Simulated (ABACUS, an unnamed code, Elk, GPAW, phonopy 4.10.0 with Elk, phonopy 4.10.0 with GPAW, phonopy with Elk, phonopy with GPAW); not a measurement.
# KZr (Pm-3m): frozen phonons in the unit cell, part 2 of 2

Wanted: relaxed cell and Γ modes of KZr (Pm-3m), from more than one program.

GPAW 26.7.0; DFT LDA, scalar-relativistic, plane waves, GPAW PAW setups (first level; the others are named where they enter).

So far. Step 6 (From forces to phonons, GPAW LDA (own cell)): The lowest optical mode at Γ lies at 151 cm⁻¹. Step 7 (Displaced cells, Elk PBEsol): The largest force component is 0.075 eV/Å.

The structure was built from a prototype and need not be the compound's stable phase.

### 8. Force constants by phonopy, Elk PBEsol

Level of this step: DFT PBEsol, all-electron LAPW, scalar-relativistic valence (phonopy 4.10.0 with Elk).

phonons.py reads:

```python
import numpy as np
import phonopy

ph = phonopy.load('phonopy_disp.yaml', produce_fc=False, is_nac=False)
f = np.load('forces.npy')
ph.forces = f - f.mean(axis=1, keepdims=True)
ph.produce_force_constants()
ph.symmetrize_force_constants()
ph.run_qpoints([[0, 0, 0]])
print('THz', np.round(ph.qpoints.frequencies[0], 3))
ph.set_irreps([0, 0, 0], degeneracy_tolerance=0.05)
ph.show_irreps()
```

Run with:

```console
$ python phonons.py
```

The log of the run:

```text
THz [-0.    -0.     0.     4.702  4.702  4.702]

-------------------------------
  Irreducible representations
-------------------------------
q-point: [0. 0. 0.]
Point group: m-3m
Point group at q-point: m-3m

Original rotation matrices:

     1         2         3         4         5         6
 --------  --------  --------  --------  --------  --------
  1  0  0  -1  0  0   0 -1  0   0  1  0  -1  0  0   1  0  0
  0  1  0   0 -1  0   1  0  0  -1  0  0   0 -1  0   0  1  0
  0  0  1   0  0 -1   0  0  1   0  0 -1   0  0  1   0  0 -1

     7         8         9        10        11        12
 --------  --------  --------  --------  --------  --------
  0  1  0   0 -1  0   1  0  0  -1  0  0   0 -1  0   0  1  0
 -1  0  0   1  0  0   0 -1  0   0  1  0  -1  0  0   1  0  0
  0  0  1   0  0 -1   0  0 -1   0  0  1   0  0 -1   0  0  1

    13        14        15        16        17        18
 --------  --------  --------  --------  --------  --------
 -1  0  0   1  0  0   0  1  0   0 -1  0   0  0  1   0  0 -1
  0  1  0   0 -1  0   1  0  0  -1  0  0   1  0  0  -1  0  0
  0  0 -1   0  0  1   0  0 -1   0  0  1   0  1  0   0 -1  0

    19        20        21        22        23        24
 --------  --------  --------  --------  --------  --------
  0  0  1   0  0 -1   0  0  1   0  0 -1   0  0  1   0  0 -1
  0 -1  0   0  1  0  -1  0  0   1  0  0   0  1  0   0 -1  0
  1  0  0  -1  0  0   0 -1  0   0  1  0  -1  0  0   1  0  0

    25        26        27        28        29        30
 --------  --------  --------  --------  --------  --------
  0  0 -1   0  0  1   0  0 -1   0  0  1   0  0 -1   0  0  1
  1  0  0  -1  0  0   0 -1  0   0  1  0  -1  0  0   1  0  0
  0 -1  0   0  1  0  -1  0  0   1  0  0   0  1  0   0 -1  0

    31        32        33        34        35        36
 --------  --------  --------  --------  --------  --------
  0  0 -1   0  0  1   0  1  0   0 -1  0   1  0  0  -1  0  0
[...]
37        38        39        40        41        42
 --------  --------  --------  --------  --------  --------
[...]
43        44        45        46        47        48
 --------  --------  --------  --------  --------  --------
[...]
Transformation matrix:

 1.000  0.000  0.000
 0.000  1.000  0.000
 0.000  0.000  1.000

Rotation matrices after transformation matrix:

     E         i        C4        S4       C4^2       sgh
 --------  --------  --------  --------  --------  --------
[...]
C4        S4       C4^2       sgh       C2        sgd
 --------  --------  --------  --------  --------  --------
[...]
C4^2       sgh       C2        sgd       C3        S6
 --------  --------  --------  --------  --------  --------
[...]
C2        sgd       C3        S6        C4        S4
 --------  --------  --------  --------  --------  --------
[...]
C3        S6        C2        sgd       C3        S6
 --------  --------  --------  --------  --------  --------
[...]
C4        S4        C3        S6        C4        S4
 --------  --------  --------  --------  --------  --------
[...]
0  1  0   0 -1  0   0  0  1   0  0 -1   0  0  1   0  0 -1
  1  0  0  -1  0  0   1  0  0  -1  0  0   0 -1  0   0  1  0

    C3        S6        C2        sgd       C3        S6
 --------  --------  --------  --------  --------  --------
  0 -1  0   0  1  0  -1  0  0   1  0  0   0 -1  0   0  1  0
  0  0  1   0  0 -1   0  0  1   0  0 -1   0  0 -1   0  0  1
 -1  0  0   1  0  0   0  1  0   0 -1  0   1  0  0  -1  0  0

    C2        sgd       C3        S6        C4        S4
 --------  --------  --------  --------  --------  --------
 -1  0  0   1  0  0   0  1  0   0 -1  0   1  0  0  -1  0  0
  0  0 -1   0  0  1   0  0 -1   0  0  1   0  0 -1   0  0  1
  0 -1  0   0  1  0  -1  0  0   1  0  0   0  1  0   0 -1  0

Character table:

  1 (  -0.000): T1u
    ( 3,   0.0) ( 3, 180.0) ( 1,   0.0) ( 1, 180.0) ( 1, 180.0) ( 1,   0.0)
    ( 1,   0.0) ( 1, 180.0) ( 1, 180.0) ( 1,   0.0) ( 1, 180.0) ( 1,   0.0)
    ( 1, 180.0) ( 1,   0.0) ( 1, 180.0) ( 1,   0.0) ( 0,   0.0) ( 0,   0.0)
    ( 1, 180.0) ( 1,   0.0) ( 0,   0.0) ( 0,   0.0) ( 1,   0.0) ( 1, 180.0)
    ( 0,   0.0) ( 0,   0.0) ( 1, 180.0) ( 1,   0.0) ( 0,   0.0) ( 0,   0.0)
    ( 1,   0.0) ( 1, 180.0) ( 0,   0.0) ( 0,   0.0) ( 1,   0.0) ( 1, 180.0)
    ( 0,   0.0) ( 0,   0.0) ( 1, 180.0) ( 1,   0.0) ( 0,   0.0) ( 0,   0.0)
    ( 1, 180.0) ( 1,   0.0) ( 0,   0.0) ( 0,   0.0) ( 1,   0.0) ( 1, 180.0)

  4 (   4.702): T1u
    ( 3,   0.0) ( 3, 180.0) ( 1,   0.0) ( 1, 180.0) ( 1, 180.0) ( 1,   0.0)
    ( 1,   0.0) ( 1, 180.0) ( 1, 180.0) ( 1,   0.0) ( 1, 180.0) ( 1,   0.0)
    ( 1, 180.0) ( 1,   0.0) ( 1, 180.0) ( 1,   0.0) ( 0,   0.0) ( 0,   0.0)
    ( 1, 180.0) ( 1,   0.0) ( 0,   0.0) ( 0,   0.0) ( 1,   0.0) ( 1, 180.0)
    ( 0,   0.0) ( 0,   0.0) ( 1, 180.0) ( 1,   0.0) ( 0,   0.0) ( 0,   0.0)
    ( 1,   0.0) ( 1, 180.0) ( 0,   0.0) ( 0,   0.0) ( 1,   0.0) ( 1, 180.0)
    ( 0,   0.0) ( 0,   0.0) ( 1, 180.0) ( 1,   0.0) ( 0,   0.0) ( 0,   0.0)
    ( 1, 180.0) ( 1,   0.0) ( 0,   0.0) ( 0,   0.0) ( 1,   0.0) ( 1, 180.0)
```

Worked out from the results:

```yaml
highest_optical_zone_centre_mode_no_lo_to_term: 156.8 cm⁻¹
lowest_optical_zone_centre_mode: 156.8 cm⁻¹
```

No LO-TO term; unit eigenvectors of the mass-weighted matrix. The modes at Γ (shares of kinetic energy by element, %):

```csv
mode,frequency (cm⁻¹),symmetry,K %,Zr %
1,0.0,T1u,30,70
2,0.0,T1u,30,70
3,0.0,T1u,30,70
4,156.8,T1u,70,30
5,156.8,T1u,70,30
6,156.8,T1u,70,30
```

The highest optical mode goes from 151 cm⁻¹ in the first level to 157 cm⁻¹ in the same cell, which was relaxed with LDA and not with PBEsol.

### 9. Side by side: GPAW LDA 500 (own cell) and Elk PBEsol

Both runs label their modes, so like is set beside like.

Numbers from this step:

* root-mean-square difference: 6.03 cm⁻¹
* largest difference: 6.03 cm⁻¹

Optical modes, paired by symmetry label. Frequencies side by side, by row:

```csv
q (reciprocal lattice),mode,GPAW LDA 500 (own cell) (cm⁻¹),Elk PBEsol (cm⁻¹)
0 0 0,4,150.8,156.8
0 0 0,5,150.8,156.8
0 0 0,6,150.8,156.8
```

The largest difference on the solved modes is 6.0 cm⁻¹, 4.0 % of the first level's highest frequency, on a mode that goes from 151 to 157 cm⁻¹.

### 10. Forces on displaced atoms: a cutoff far too low

One setting is spoiled on purpose, to see what the program and the frequencies make of it.

This step: DFT LDA, scalar-relativistic, plane waves, GPAW PAW setups (GPAW 26.7.0).

forces.py reads:

```python
import os
import numpy as np
from ase.io import read, write
from gpaw import GPAW, PW, FermiDirac
from glob import glob
from ase.parallel import parprint, world

def calculator(label):
    return GPAW(mode=PW(120), xc='LDA', kpts={'size': (12, 12, 12), 'gamma': True}, occupations=FermiDirac(0.1),
                convergence={'forces': 1e-4, 'density': 1e-7}, maxiter=200, txt=label + '.txt')

forces = []
for name in sorted(glob('POSCAR-*')):
    atoms = read(name, format='vasp')
    atoms.calc = calculator(name.replace('POSCAR', 'disp'))
    forces.append(atoms.get_forces())
    parprint(name, 'energy', round(atoms.get_potential_energy(), 6), 'eV  largest force', round(float(abs(forces[-1]).max()), 5), 'eV/A', flush=True)
if world.rank == 0:
    np.save('forces.npy', np.array(forces))
```

POSCAR reads:

```
K  Zr
 1.0000000000000000
     3.8848966999999996    0.0000000000000000    0.0000000000000000
     0.0000000000000000    3.8848966999999996    0.0000000000000000
     0.0000000000000000    0.0000000000000000    3.8848966999999996
 K   Zr 
   1   1
Direct
  0.0000000000000000  0.0000000000000000  0.0000000000000000
  0.4999999999999999  0.4999999999999999  0.4999999999999999
```

displace.py reads:

```python
import phonopy
from phonopy.interface.calculator import read_crystal_structure, write_supercells_with_displacements

cell, info = read_crystal_structure('POSCAR', interface_mode='vasp')
ph = phonopy.Phonopy(cell, supercell_matrix=[1, 1, 1], primitive_matrix='P')
ph.generate_displacements(distance=0.01)
write_supercells_with_displacements('vasp', ph.supercell, ph.supercells_with_displacements)
ph.save('phonopy_disp.yaml')
print(len(ph.supercells_with_displacements), 'displaced supercells of', len(ph.supercell), 'atoms')
```

Run with:

```console
$ python displace.py
$ mpirun -n 2 gpaw python forces.py
```

The log of the run:

```text
POSCAR-001 energy -0.821167 eV  largest force 0.02671 eV/A
POSCAR-002 energy -0.821214 eV  largest force 0.02091 eV/A
```

The run ended normally, but on settings that are not sound.

The fault: a cutoff far too low.

The basis can't describe the potentials; the cutoff belongs at or above the value recommended for the files.

### 11. From forces to phonons: a cutoff far too low

phonons.py is that of step 8.

Run with:

```console
$ python phonons.py
```

The log of the run:

```text
THz [-0.    -0.    -0.     4.383  4.383  4.383]

-------------------------------
  Irreducible representations
-------------------------------
q-point: [0. 0. 0.]
Point group: m-3m
Point group at q-point: m-3m

Original rotation matrices:

     1         2         3         4         5         6
 --------  --------  --------  --------  --------  --------
  1  0  0  -1  0  0   0 -1  0   0  1  0  -1  0  0   1  0  0
  0  1  0   0 -1  0   1  0  0  -1  0  0   0 -1  0   0  1  0
  0  0  1   0  0 -1   0  0  1   0  0 -1   0  0  1   0  0 -1

     7         8         9        10        11        12
 --------  --------  --------  --------  --------  --------
[...]
13        14        15        16        17        18
 --------  --------  --------  --------  --------  --------
[...]
37        38        39        40        41        42
[...]
43        44        45        46        47        48
[...]
Transformation matrix:

 1.000  0.000  0.000
 0.000  1.000  0.000
 0.000  0.000  1.000

[...]
C4        S4       C4^2       sgh       C2        sgd
[...]
C4^2       sgh       C2        sgd       C3        S6
[...]
C2        sgd       C3        S6        C4        S4
[...]
C3        S6        C2        sgd       C3        S6
[...]
C4        S4        C3        S6        C4        S4
[...]
C3        S6        C2        sgd       C3        S6
 --------  --------  --------  --------  --------  --------
[...]
C2        sgd       C3        S6        C4        S4
 --------  --------  --------  --------  --------  --------
[...]
0  0 -1   0  0  1   0  0 -1   0  0  1   0  0 -1   0  0  1
  0 -1  0   0  1  0  -1  0  0   1  0  0   0  1  0   0 -1  0

Character table:

  1 (   0.000): T1u
    ( 3,   0.0) ( 3, 180.0) ( 1,   0.0) ( 1, 180.0) ( 1, 180.0) ( 1,   0.0)
    ( 1,   0.0) ( 1, 180.0) ( 1, 180.0) ( 1,   0.0) ( 1, 180.0) ( 1,   0.0)
    ( 1, 180.0) ( 1,   0.0) ( 1, 180.0) ( 1,   0.0) ( 0,   0.0) ( 0,   0.0)
[...]
4 (   4.383): T1u
[...]
( 0,   0.0) ( 0,   0.0) ( 1, 180.0) ( 1,   0.0) ( 0,   0.0) ( 0,   0.0)
    ( 1, 180.0) ( 1,   0.0) ( 0,   0.0) ( 0,   0.0) ( 1,   0.0) ( 1, 180.0)
```

The program raised no error, yet the settings are not those of a careful run.

The fault: a cutoff far too low; the solved modes run from 146 to 146 cm⁻¹, where the sound run of this level has 151 to 151 cm⁻¹.

The basis can't describe the potentials; the cutoff belongs at or above the value recommended for the files.

### 12. All levels side by side

Results are set side by side.

Optical modes at the zone centre, no LO-TO term. Levels:

```csv
level,volume (Å³/atom),highest (cm⁻¹),median (cm⁻¹),lowest optical (cm⁻¹),imaginary modes
GPAW LDA 500 (own cell),29.32,150.8,150.8,150.8,0
Elk PBEsol,29.32,156.8,156.8,156.8,0
```

The highest mode spans 150.8 to 156.8 cm⁻¹ over the rows.

### 13. What came out

| Item | Value |
| --- | --- |
| space group after relaxation | Pm-3m |
| highest and lowest optical mode, GPAW LDA 500 (own cell) | 151 and 151 cm⁻¹ |
| highest and lowest optical mode, Elk PBEsol | 157 and 157 cm⁻¹ |
| highest optical zone-centre mode (no LO-TO term) (first level) | 150.8 cm⁻¹ |

What this shows: With GPAW LDA the optical modes of KZr at the zone centre lie at 151 cm⁻¹, so it is stable at Γ. In the first level's cell, Elk PBEsol misses GPAW LDA 500 by 4.0 % of its highest frequency (root mean square). Elk is the one all-electron program here; GPAW LDA 500 (own cell) comes nearest to it, within 4.0 %. The levels ran on unlike k meshes (10×10×10 and 12×12×12), which enters the differences in a metal. No phonons were obtained from ABACUS PBEsol. No row of the table has an imaginary mode at the zone centre; other wavevectors were not solved. These are harmonic frequencies at zero temperature: anharmonic shifts and linewidths and thermal expansion are left out. In a metal the frequencies hang on the k mesh and the smearing, most of all near Kohn anomalies. The runs are without spin polarisation, although the cell has an odd electron count or an open d or f shell, so a magnetic state was not tested. The unnamed code's run uses PAW files made for PBE under another functional. The structure is a hypothetical one, built on a prototype. The electrons are smeared by 0.1 eV in the forces, which acts like an electron temperature; in a metal or semimetal, modes can move by several per cent with it and with the k mesh.

[Host names and launcher messages were left out of these logs when they were recorded.]

[Logs are printed without paths, hosts, clocks, repeated set-up lines and the standing remarks that a program may print on its own settings, such as how far it seeks lower states.]

[Hosts, paths, dates, database ids (printed as entryN), source tags and the programs' standing remarks are cut or masked in the printed files.]
